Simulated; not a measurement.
# TeWSe monolayer, Janus: energy less the reference against strain, fitted and tested on a withheld row

System: TeWSe monolayer, Janus, 1 W, 1 Se and 1 Te in the cell. From the study “TeWSe monolayer, Janus under uniaxial strain along a, the zigzag direction, with the width clamped”.

Method: DFT PBEsol, scalar-relativistic, plane waves, PAW; PAW set soft_1. Settings shared by all rows: cutoff 420 eV, 9×9×1 k-mesh. The width is clamped, so the contraction across the strain that a free sheet shows is left out. Spin-orbit coupling is left out, which can matter for the heavy elements here. The starting cell was built on a prototype and not taken from a measurement. The PAW files were made for PBE; the program adapts parts of them to the functional of the run, but their partial waves stay those of PBE, an approximation that was not tested in this session. Only the zone centre was solved, so an instability at another wavevector cannot show here.

Energies are extrapolated to zero smearing, and E0 is that at rest; the cell is clamped and the atoms are relaxed.

The table, with one value held back:

```tsv
strain (%)	energy less the reference (meV/atom)
-3	?
-2	4.99
-1	1.21
0	0.00
1	1.14
2	4.40
3	9.62
4	16.61
5	25.22
```

**Question.** Fit the rows given and predict the energy less the reference at strain = -3 %.

**Law.** Counted from rest, the energy starts with the square of the strain, and a cubic term holds the first anharmonic part. In symbols, E = c2 x² + c3 x³, x in %, with energy less the reference in meV/atom.

**Fit.** Least squares on 7 rows gives c2 = 1.1704 and c3 = -0.032541.

```tsv
strain (%)	computed	fit	computed − fit
-2	4.99	4.942	0.048
-1	1.21	1.203	0.007
1	1.14	1.138	0.002
2	4.40	4.421	-0.021
3	9.62	9.655	-0.035
4	16.61	16.644	-0.034
5	25.22	25.192	0.028
```

The cubic term is negative, so stretching costs less than compression of the same size.

**Prediction.** At strain = -3 % the law predicts 11.412 meV/atom. The computed value is 11.58 meV/atom, 0.168 above the prediction. The row lies beyond the fitted rows, so this is an extrapolation. The miss is 5.8 times the rms residual of the fit, 0.029.

Measured cost of this study's runs, whether or not they are used above (PBEsol, TeWSe, 3 atoms, k-mesh 9×9×1, cutoff 420 eV), all on 4 threads of Arm Neoverse V1, shared host:

| run | runs | wall time |
| --- | --- | --- |
| cell relaxation | 3 | 8.3 to 25 s each |
| DFPT phonons | 9 | 46 to 76 s each |
| relaxation of atoms | 8 | 28 to 36 s each |

[Logs are printed without paths, hosts, clocks, repeated set-up lines and the standing remarks that a program may print on its own settings, such as how far it seeks lower states.]

[Hosts, paths, dates, database ids (printed as entryN), source tags and the programs' standing remarks are cut or masked in the printed files.]
